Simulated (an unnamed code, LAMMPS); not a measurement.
# Ionic liquid Pyr13+ FSI- on graphene at 300 K (204 atoms) in motion, part 2 of 3

Aim: follow ionic liquid Pyr13+ FSI- on graphene at 300 K (204 atoms) for a short time with forces from DFT, then look at structure and electrons in the last frame.

unnamed code; Kohn-Sham DFT, RPBE+D3(BJ), PAW (set soft_2), plane waves.

The cell: 92 C, 8 N, 72 H, 8 S, 16 O and 8 F. The network of contacts between molecules at the start is that of the classical potential that made the cell. One k-point is far too coarse for the carbon or group-IV sheet, and it can put spurious forces of up to about 1 eV/Å on the sheet's atoms. Sampling is at Γ alone, for a cell whose shortest periodic width is 12 Å.

So far. Step 3 (Single point at the start): The r.m.s. force component of 0.82 eV/Å sets the starting point.

### Step 4. Dynamics at 300 K

A Nosé–Hoover thermostat steers the temperature while disturbing the dynamics little. The time step is 0.5 fs, short enough for the stretching of bonds to hydrogen.

Contents of input.yaml:

```yaml
crystal:
  lattice:
    - [12.3, 0.0, 0.0]
    - [0.0, 12.78253, 0.0]
    - [0.0, 0.0, 13.20208]
  atoms:
    [... the 204 atom lines of step 3 ...]
kpoints:
  mp_grid: { grid: [1, 1, 1] }
hamiltonian:
  xc: rpbe
  dispersion: d3bj
scf:
  occupations: { method: fermi_dirac, width: 0.025 }
output:
  forces: true
md:
  timestep: 0.5
  n_steps: 80
  ensemble: nvt_nose_hoover
  temperature: 300
  initial_velocities: maxwell_boltzmann
  seed: 9870
```

Launch:

```console
$ dft run input.yaml --threads 4 --pin off --max-ram 8192MiB --backend cpu --events-out ev --progress --plain --runs-dir out
```

Numbers of over 12 decimals in the logs are rounded to 6 here.

The log of the run:

```text
Warning: md: disabling space-group detection — thermal motion breaks the input geometry's symmetry, so no spatial operation reduces the k-mesh or symmetrises the density; time reversal is kept, so that k and −k are solved as one point where they differ and the mesh holds both, and exact exchange and, on two spinor components, a DFT+U term hold to it where the run has them: [...]
[...]
Crystal: 204 atoms, lattice volume = 2075.699 Å³
Basis set: ecut = 420 eV, 40531 PW (Γ), exchange–correlation on 180×180×180 points (8 copies of the dense FFT grid, shifted against one another)
Bands: 544, of which v1, the nominal top of the filled ones, is band 340 counted from 1 (339 counted from 0)
Symmetry: 1 space group operations
k-points: 1
[...]
SCF iter   1: F=—  HF=-50317.715947 eV  |F-HF|=—  |Δ(HF+E_count)|=         —  Δρ=5.95e-3  dr2=8.91e-1  ethr=1.77e-3  ⟨swp⟩=7.0  Hψ=2625  notcnv=0  defer=79
[...]
SCF iter  11: F=-50317.466897 eV  HF=-50317.466897 eV  |F-HF|=1.41e-8  |Δ(HF+E_count)|=   4.50e-8  Δρ=1.36e-6  dr2=3.84e-8  ethr=1.47e-11  ⟨swp⟩=3.0  Hψ=1681  notcnv=0
SCF 1 converged in 11 iterations: F = -50317.466897 eV  dr2 = 3.84e-8
[...]
md step     0: t =     0.00 fs  T =   300.0 K  F+E_penalty+E_count = -50317.46689723 eV  E_kin = 7.871934 eV  conserved = -50309.59496329 eV  (11 SCF iters)
[... from here on, the SCF cycles and remarks between the steps are left out ...]
md step     1: t =     0.50 fs  T =   301.0 K  F+E_penalty+E_count = -50317.49239593 eV  E_kin = 7.897188 eV  conserved = -50309.59520735 eV  (9 SCF iters, 3 dispersion substeps)
md step     2: t =     1.00 fs  T =   302.9 K  F+E_penalty+E_count = -50317.54649267 eV  E_kin = 7.949226 eV  conserved = -50309.59726464 eV  (9 SCF iters, 3 dispersion substeps)
md step     3: t =     1.50 fs  T =   304.8 K  F+E_penalty+E_count = -50317.59741522 eV  E_kin = 7.997531 eV  conserved = -50309.59987676 eV  (8 SCF iters, 3 dispersion substeps)
md step     4: t =     2.00 fs  T =   305.0 K  F+E_penalty+E_count = -50317.60461750 eV  E_kin = 8.003034 eV  conserved = -50309.60156422 eV  (9 SCF iters, 3 dispersion substeps)
md step     5: t =     2.50 fs  T =   302.6 K  F+E_penalty+E_count = -50317.54111819 eV  E_kin = 7.939635 eV  conserved = -50309.60144608 eV  (5 SCF iters, 3 dispersion substeps)
md step     6: t =     3.00 fs  T =   297.5 K  F+E_penalty+E_count = -50317.40676322 eV  E_kin = 7.806910 eV  conserved = -50309.59979630 eV  (4 SCF iters, 3 dispersion substeps)
md step     7: t =     3.50 fs  T =   290.6 K  F+E_penalty+E_count = -50317.22448502 eV  E_kin = 7.626587 eV  conserved = -50309.59782381 eV  (4 SCF iters, 3 dispersion substeps)
md step     8: t =     4.00 fs  T =   283.0 K  F+E_penalty+E_count = -50317.02316641 eV  E_kin = 7.426502 eV  conserved = -50309.59658579 eV  (4 SCF iters, 3 dispersion substeps)
md step     9: t =     4.50 fs  T =   275.4 K  F+E_penalty+E_count = -50316.82257905 eV  E_kin = 7.226506 eV  conserved = -50309.59601070 eV  (4 SCF iters, 3 dispersion substeps)
md step    10: t =     5.00 fs  T =   268.2 K  F+E_penalty+E_count = -50316.63391430 eV  E_kin = 7.038711 eV  conserved = -50309.59518683 eV  (8 SCF iters, 3 dispersion substeps)
md step    11: t =     5.50 fs  T =   262.1 K  F+E_penalty+E_count = -50316.47203977 eV  E_kin = 6.878543 eV  conserved = -50309.59356081 eV  (4 SCF iters, 3 dispersion substeps)
md step    12: t =     6.00 fs  T =   258.1 K  F+E_penalty+E_count = -50316.36273229 eV  E_kin = 6.771201 eV  conserved = -50309.59171701 eV  (4 SCF iters, 3 dispersion substeps)
md step    13: t =     6.50 fs  T =   257.0 K  F+E_penalty+E_count = -50316.33385873 eV  E_kin = 6.743224 eV  conserved = -50309.59098785 eV  (4 SCF iters, 3 dispersion substeps)
md step    14: t =     7.00 fs  T =   259.3 K  F+E_penalty+E_count = -50316.39591827 eV  E_kin = 6.804144 eV  conserved = -50309.59234417 eV  (4 SCF iters, 3 dispersion substeps)
md step    15: t =     7.50 fs  T =   264.2 K  F+E_penalty+E_count = -50316.52815055 eV  E_kin = 6.933489 eV  conserved = -50309.59549672 eV  (5 SCF iters, 3 dispersion substeps)
md step    16: t =     8.00 fs  T =   270.0 K  F+E_penalty+E_count = -50316.68304559 eV  E_kin = 7.085179 eV  conserved = -50309.59901494 eV  (4 SCF iters, 3 dispersion substeps)
md step    17: t =     8.50 fs  T =   274.7 K  F+E_penalty+E_count = -50316.80772110 eV  E_kin = 7.207961 eV  conserved = -50309.60126317 eV  (4 SCF iters, 3 dispersion substeps)
md step    18: t =     9.00 fs  T =   277.0 K  F+E_penalty+E_count = -50316.86855118 eV  E_kin = 7.269120 eV  conserved = -50309.60132457 eV  (4 SCF iters, 3 dispersion substeps)
md step    19: t =     9.50 fs  T =   277.0 K  F+E_penalty+E_count = -50316.86515737 eV  E_kin = 7.268109 eV  conserved = -50309.59936280 eV  (5 SCF iters, 3 dispersion substeps)
md step    20: t =    10.00 fs  T =   275.7 K  F+E_penalty+E_count = -50316.82793730 eV  E_kin = 7.234226 eV  conserved = -50309.59647324 eV  (8 SCF iters, 3 dispersion substeps)
md step    21: t =    10.50 fs  T =   274.8 K  F+E_penalty+E_count = -50316.80106432 eV  E_kin = 7.210100 eV  conserved = -50309.59420216 eV  (5 SCF iters, 3 dispersion substeps)
md step    22: t =    11.00 fs  T =   275.5 K  F+E_penalty+E_count = -50316.81886557 eV  E_kin = 7.228885 eV  conserved = -50309.59372328 eV  (4 SCF iters, 3 dispersion substeps)
md step    23: t =    11.50 fs  T =   278.1 K  F+E_penalty+E_count = -50316.88811388 eV  E_kin = 7.297223 eV  conserved = -50309.59517259 eV  (5 SCF iters, 3 dispersion substeps)
md step    24: t =    12.00 fs  T =   281.7 K  F+E_penalty+E_count = -50316.98575432 eV  E_kin = 7.392873 eV  conserved = -50309.59773395 eV  (4 SCF iters, 3 dispersion substeps)
[...]
md step    73: t =    36.50 fs  T =   296.8 K  F+E_penalty+E_count = -50317.32650632 eV  E_kin = 7.788545 eV  conserved = -50309.59614178 eV  (5 SCF iters, 3 dispersion substeps)
md step    74: t =    37.00 fs  T =   291.4 K  F+E_penalty+E_count = -50317.18191284 eV  E_kin = 7.646429 eV  conserved = -50309.59469985 eV  (4 SCF iters, 3 dispersion substeps)
md step    75: t =    37.50 fs  T =   287.1 K  F+E_penalty+E_count = -50317.06662031 eV  E_kin = 7.532788 eV  conserved = -50309.59407891 eV  (4 SCF iters, 3 dispersion substeps)
md step    76: t =    38.00 fs  T =   284.2 K  F+E_penalty+E_count = -50316.99080578 eV  E_kin = 7.458125 eV  conserved = -50309.59396327 eV  (4 SCF iters, 3 dispersion substeps)
md step    77: t =    38.50 fs  T =   283.0 K  F+E_penalty+E_count = -50316.95641691 eV  E_kin = 7.424732 eV  conserved = -50309.59401611 eV  (4 SCF iters, 3 dispersion substeps)
md step    78: t =    39.00 fs  T =   283.2 K  F+E_penalty+E_count = -50316.96199406 eV  E_kin = 7.431180 eV  conserved = -50309.59421575 eV  (5 SCF iters, 3 dispersion substeps)
md step    79: t =    39.50 fs  T =   284.8 K  F+E_penalty+E_count = -50317.00310069 eV  E_kin = 7.472714 eV  conserved = -50309.59488498 eV  (4 SCF iters, 3 dispersion substeps)
md step    80: t =    40.00 fs  T =   287.3 K  F+E_penalty+E_count = -50317.06825162 eV  E_kin = 7.537659 eV  conserved = -50309.59621619 eV  (8 SCF iters, 3 dispersion substeps)
SCF converged after 8 iterations
Free energy (F): -50317.068252 eV
[...]
Internal energy: -50317.068252 eV  (E = F + TS)
E sigma→0 (E₀):  -50317.068252 eV
Fermi energy:    3.266115 eV
[...]
--- Forces (eV/Å), atoms counted from 1 ---
  atom   1  C      0.67383700     1.41754773    -0.81793861
  atom   2  C     -1.65202542     0.05984647     0.16086182
  atom   3  C      1.42426237    -1.68147155    -0.19825422
  atom   4  C     -0.97875010     0.19432596    -0.19825273
  atom   5  C      0.68452224    -0.03527548     0.19164044
  atom   6  C      0.04971891    -1.82626281    -0.37118454
  atom   7  C      0.93491028     3.22870585     0.34262849
  atom   8  C     -0.11181496     0.26080340    -0.71857927
  atom   9  C     -1.99490399    -2.09305652     0.39977745
  atom  10  C      1.76365188    -0.11280236    -0.15893058
  atom  11  C     -1.45993639     0.60587362     0.74869735
  atom  12  C      0.76269002    -0.33348839     0.38397340
  atom  13  C     -0.26993335    -0.26516343     0.43191648
  atom  14  C      1.66565019    -0.38062473    -0.02970140
[...]
atom 203  O      0.16239727    -0.74070770    -0.66505123
  atom 204  F     -0.64368873     0.11973556    -0.19561405
  max |Σ_I F_I| component: 3.21e-4 eV/Å
--- MD trajectory: 80 steps, t = 0.0 → 40.0 fs ---
  final state: T = 287.3 K   F+E_penalty+E_count = -50317.06825162 eV   E_kin = 7.537659 eV
  conserved energy: peak-to-peak 1.081e-2 eV (5.299e-5 eV/atom) over 40.0 fs
```

The job ended after 25 min (4 threads of Arm Neoverse V2, shared host; peak memory 3.5 GiB).

The program notes that it switched symmetry off.

Rows from the run:

```csv
time (fs),T (K),potential (meV/atom),conserved (meV/atom)
0.0,300,0.0,0.00
2.5,303,-0.4,-0.03
5.5,262,4.9,0.01
8.0,270,3.8,-0.02
10.5,275,3.3,0.00
13.5,285,2.0,-0.03
16.0,258,5.5,0.00
18.5,266,4.4,-0.01
21.5,288,1.7,0.01
24.0,317,-2.1,-0.03
26.5,310,-1.1,0.00
29.5,313,-1.5,-0.02
32.0,305,-0.3,0.01
34.5,310,-1.1,-0.03
37.5,287,2.0,0.00
40.0,287,2.0,-0.01
```

Mean square displacement from the first frame to the last: C 0.016 Å², N 0.054 Å², H 0.11 Å², S 0.030 Å², O 0.059 Å², F 0.077 Å².

Table of mean square displacement by time lag:

```csv
time lag (fs),C (Å²),F (Å²),H (Å²),N (Å²),O (Å²),S (Å²)
0.50,1.1e-5,1.9e-5,1.9e-4,2.5e-5,1.6e-5,9.2e-6
1.00,4.3e-5,7.7e-5,7.4e-4,9.9e-5,6.3e-5,3.7e-5
2.00,1.7e-4,3.1e-4,0.00286,4.0e-4,2.5e-4,1.5e-4
2.50,2.6e-4,4.8e-4,0.00435,6.2e-4,3.9e-4,2.3e-4
3.50,4.9e-4,9.4e-4,0.00794,0.00121,7.6e-4,4.4e-4
4.50,7.9e-4,0.00156,0.0120,0.00199,0.00125,7.2e-4
5.00,9.6e-4,0.00192,0.0140,0.00245,0.00154,8.8e-4
6.00,0.00133,0.00276,0.0181,0.00349,0.00220,0.00126
7.00,0.00173,0.00375,0.0219,0.00469,0.00297,0.00169
7.50,0.00195,0.00430,0.0237,0.00534,0.00339,0.00192
8.50,0.00239,0.00550,0.0273,0.00673,0.00431,0.00243
9.00,0.00261,0.00615,0.0290,0.00746,0.00480,0.00270
10.00,0.00307,0.00756,0.0327,0.00899,0.00586,0.00326
11.00,0.00353,0.00911,0.0366,0.0106,0.00700,0.00387
11.50,0.00376,0.00993,0.0386,0.0114,0.00760,0.00418
12.50,0.00422,0.0117,0.0426,0.0131,0.00886,0.00483
13.50,0.00466,0.0135,0.0466,0.0148,0.0102,0.00550
14.00,0.00487,0.0145,0.0484,0.0156,0.0109,0.00585
15.00,0.00528,0.0165,0.0516,0.0173,0.0123,0.00655
15.50,0.00548,0.0176,0.0529,0.0181,0.0130,0.00691
16.50,0.00586,0.0198,0.0548,0.0197,0.0146,0.00765
17.50,0.00623,0.0220,0.0558,0.0213,0.0162,0.00841
18.00,0.00640,0.0232,0.0560,0.0221,0.0170,0.00879
19.00,0.00675,0.0256,0.0560,0.0237,0.0186,0.00959
20.00,0.00709,0.0281,0.0559,0.0251,0.0203,0.0104
```

The drift taken off is the plain mean over atoms, not the centre of mass, so with hydrogen in the cell the heavy atoms' values at short lags are too large.

Over the second half of 40 fs the temperature averages 302 K with swings of 11 K r.m.s. The conserved energy stays within 0.053 meV/atom, peak to peak. From first frame to last H has the largest mean square displacement, 0.11 Å² at the end; the farthest move is 0.70 Å. The run spans 0.04 ps, too short for its means to be equilibrium values.

### Step 5. Distances and neighbours late in the run

The g(r) is a mean over the second half; what follows it is taken at the last frame.

Bonds before and after, by the cutoffs listed below:

```csv
pair,bonds before,bonds after,mean before (Å),mean after (Å),spread before (Å),spread after (Å)
C-C,110,110,1.437,1.439,0.038,0.044
C-H,72,72,1.094,1.100,0.033,0.032
C-N,16,16,1.505,1.509,0.022,0.027
O-S,16,16,1.453,1.445,0.017,0.022
F-S,8,8,1.596,1.640,0.017,0.050
N-S,8,8,1.567,1.554,0.031,0.017
```

Density 1.56 g/cm³, 10.18 Å³ an atom.

Mean of 15 frames. Pair distribution functions g(r), in bins of 0.2 Å:

```csv
r (Å),total,C-C,C-H,C-O,C-F,C-N,C-S
1.00,1.32,0.00,4.16,0.00,0.00,0.00,0.00
1.20,1.05,0.00,3.31,0.00,0.00,0.00,0.00
1.40,2.25,9.12,0.00,0.00,0.00,2.73,0.00
1.60,0.72,1.23,0.00,0.00,0.00,5.06,0.00
1.80,0.55,0.00,0.00,0.00,0.00,0.00,0.00
2.00,0.26,0.00,0.23,0.00,0.00,0.00,0.00
2.20,1.02,0.04,1.93,0.00,0.00,0.00,0.00
2.40,2.02,6.42,0.38,0.00,0.00,1.44,0.00
2.60,1.02,0.52,0.86,0.00,0.00,0.78,0.00
2.80,1.13,2.19,0.99,0.12,0.00,0.00,0.00
3.00,0.60,0.16,0.60,0.30,0.91,0.00,0.00
3.20,0.64,0.10,0.82,0.54,0.79,0.03,0.02
3.40,0.77,0.16,1.06,0.93,0.80,0.19,0.08
3.60,0.74,0.30,0.67,1.00,0.90,0.56,0.30
3.80,1.32,2.86,0.72,1.25,1.69,0.72,0.30
4.00,0.87,0.48,0.83,0.81,1.05,0.70,0.91
4.20,1.22,2.22,0.90,0.60,0.92,0.60,1.42
4.40,0.95,0.71,0.86,1.16,1.06,0.55,1.63
4.60,0.89,0.41,0.90,1.06,1.43,0.83,1.48
4.80,0.90,0.76,0.84,0.67,1.15,0.98,0.95
5.00,1.14,1.93,0.80,0.71,1.05,0.96,1.35
5.20,1.11,1.69,0.82,1.02,1.03,1.03,1.25
5.40,0.93,0.60,0.92,1.17,0.98,0.97,0.99
5.60,1.00,0.96,0.86,1.05,1.47,1.21,1.30
5.80,0.99,0.76,1.00,1.10,1.33,1.27,1.37
6.00,0.91,0.59,0.95,1.12,1.04,1.26,1.20
6.20,1.09,1.48,0.99,1.08,1.10,1.02,1.32
6.40,1.05,1.20,0.99,1.00,1.12,1.12,0.75
```

Bonds by pair of elements; cutoffs follow the first minimum of g(r), held within bounds set by covalent radii, and pairs that aren't listed don't count as bonded:

```csv
pair A-B,cutoff (Å),bonds,mean length (Å),spread (Å),shortest (Å),B about A,A about B
C-C,1.85,110,1.44,0.044,1.37,2.39,2.39
C-H,1.34,72,1.1,0.032,1.02,0.783,1
C-N,1.79,16,1.51,0.027,1.46,0.174,2
O-S,1.93,16,1.45,0.022,1.40,1,2
F-S,1.98,8,1.64,0.05,1.57,1,1
N-S,2.12,8,1.55,0.017,1.52,1,1
```

How many atoms have how many bonded neighbours:

```csv
element,mean,1,2,3,4
C,3.35,0,0,60,32
F,1,8,0,0,0
H,1,72,0,0,0
N,3,0,4,0,4
O,1,16,0,0,0
S,4,0,0,0,8
```

Bond angles, per cent of each kind in bins of 5°:

```csv
angle (°),C-C-C,C-C-H,H-C-H,H-C-N,C-N-C
95–100,1.0,1.2,2.1,2.8,0.0
100–105,2.6,3.6,20.8,25.0,16.7
105–110,1.6,33.3,41.7,47.2,25.0
110–115,1.0,41.7,33.3,13.9,54.2
115–120,46.9,15.5,2.1,11.1,4.2
120–125,46.9,4.8,0.0,0.0,0.0
```

Bond angles (no mean is given where the spread exceeds 20°):

```csv
angle,count,mean (°),spread (°)
C-C-C,192,119,4.2
C-C-H,84,111,4.5
H-C-H,48,108,4.1
H-C-N,36,108,4.7
C-N-C,24,110,3.5
```

Bond length by coordination (bonds to H left out):

```csv
element,coordination,atoms,mean bond length (Å)
C,3,60,1.42
C,4,32,1.51
N,2,4,1.55
N,4,4,1.51
```

Rings of the network by King's shortest-path rule, up to 12 atoms, one path for each pair of neighbours; H, halogens, alkali and alkaline-earth atoms are left out, and the last column divides by all other atoms, bonded or not:

```csv
ring size (atoms),rings,per network atom
5,4,0.032
6,30,0.242
```

Counting bonds as in the table, 65 % of C atoms have 3, all F atoms have 1, all H atoms have 1 and 50 % of N atoms have 2 and as many 4 bonded neighbours. The C-C-C angle averages 119° with a spread of 4°. Rings of 6 atoms are the most common (88 % of those counted); sizes run from 5 to 6.

[end of part 2 of 3]

[Logs are printed without paths, hosts, clocks, repeated set-up lines and the standing remarks that a program may print on its own settings, such as how far it seeks lower states.]

[Hosts, paths, dates, database ids (printed as entryN), source tags and the programs' standing remarks are cut or masked in the printed files.]
